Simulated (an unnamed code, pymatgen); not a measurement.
## From a powder pattern to the unit cell

The list is the powder pattern of one crystalline phase, taken with neutrons of λ = 1 Å. It contains K and Al.

The pattern is calculated, not measured: kinematic powder neutron diffraction, constant wavelength, bound coherent scattering lengths of natural elements, Lorentz factor 1/(sin² θ cos θ), nuclear scattering alone (pymatgen; isotropic B of 0.65 Å² (K) and 0.69 Å² (Al)). Listed are lines of intensity 0.5 or more between 1° and 60°.

```csv
2θ (°),d (Å),I
23.152,2.4917,100.0
32.973,1.7619,24.2
40.677,1.4386,62.4
47.323,1.2458,22.7
53.321,1.1143,35.2
58.883,1.0172,9.5
```

**Task.** Index the lines, give the cell and say what the absences tell of the space group.

Take 1/d² = (2 sin θ/λ)² for each line. The values are whole multiples N of one number, 0.020134 Å⁻², so the metric is cubic with N = h² + k² + l².

| 2θ (°) | 1/d² (Å⁻²) | N | hkl | a = d√N (Å) |
| --- | --- | --- | --- | --- |
| 23.152 | 0.16107 | 8 | 220 | 7.0475 |
| 32.973 | 0.32215 | 16 | 400 | 7.0475 |
| 40.677 | 0.48321 | 24 | 422 | 7.0476 |
| 47.323 | 0.64427 | 32 | 440 | 7.0476 |
| 53.321 | 0.80534 | 40 | 620 | 7.0476 |
| 58.883 | 0.96643 | 48 | 444 | 7.0475 |

Cell: a = 7.0476 Å; volume 350.0 Å³.

A caution: the listed lines alone also index on a primitive cell 4 times smaller. The lines that need the cell above are too weak to be listed or lie outside the range, so it follows only from the chemistry or from better data.

In the true cell: All indices obey h, k, l all odd or all even, so the lattice is face-centred (F). The space group sets no further condition on zones or rows. Absences alone leave F23, Fm-3, F432, F-43m and Fm-3m; intensities must choose among them. The listed lines don't settle it: they also obey conditions that the true group lacks (for one, 0kl: k+l=4n; hhl: l=2n), since the lines that break them are weak, overlapped or out of range. Groups such as Fd-3c, F-43c, Fm-3c, Fd-3, Fd-3m, F4_132, Ia-3d and I-43d, each with conditions of its own, can't be excluded from this list.

The lines alone don't give the cell's content. In the model, 4 formula units of KAl3 fill the cell, 21.9 Å³ a site, density 2.28 g/cm³.

The structure behind the pattern is KAl₃ in Fm-3m (no. 225):

| site | atom | x | y | z |
| --- | --- | --- | --- | --- |
| 4a | K | 0 | 0 | 0 |
| 4b | Al | 1/2 | 0 | 0 |
| 8c | Al | 1/4 | 1/4 | 3/4 |

The structure is made up (other elements in a known structure type) and was relaxed with DFT (r2SCAN) in that symmetry; it need not be stable.

Run times and hardware (KAl3), all on 4 threads of Arm Neoverse N1, shared host:

| program | run | level | atoms | k-mesh | cutoff | wall time |
| --- | --- | --- | --- | --- | --- | --- |
| pymatgen | neutron powder pattern | – | – | – | – | 2.7 s |
| unnamed code | cell relaxation | r2SCAN | 4 | 6×6×6 | 500 eV | 9.4 s |

[Logs are printed without paths, hosts, clocks, repeated set-up lines and the standing remarks that a program may print on its own settings, such as how far it seeks lower states.]

[A formula made up here can match a known compound.]
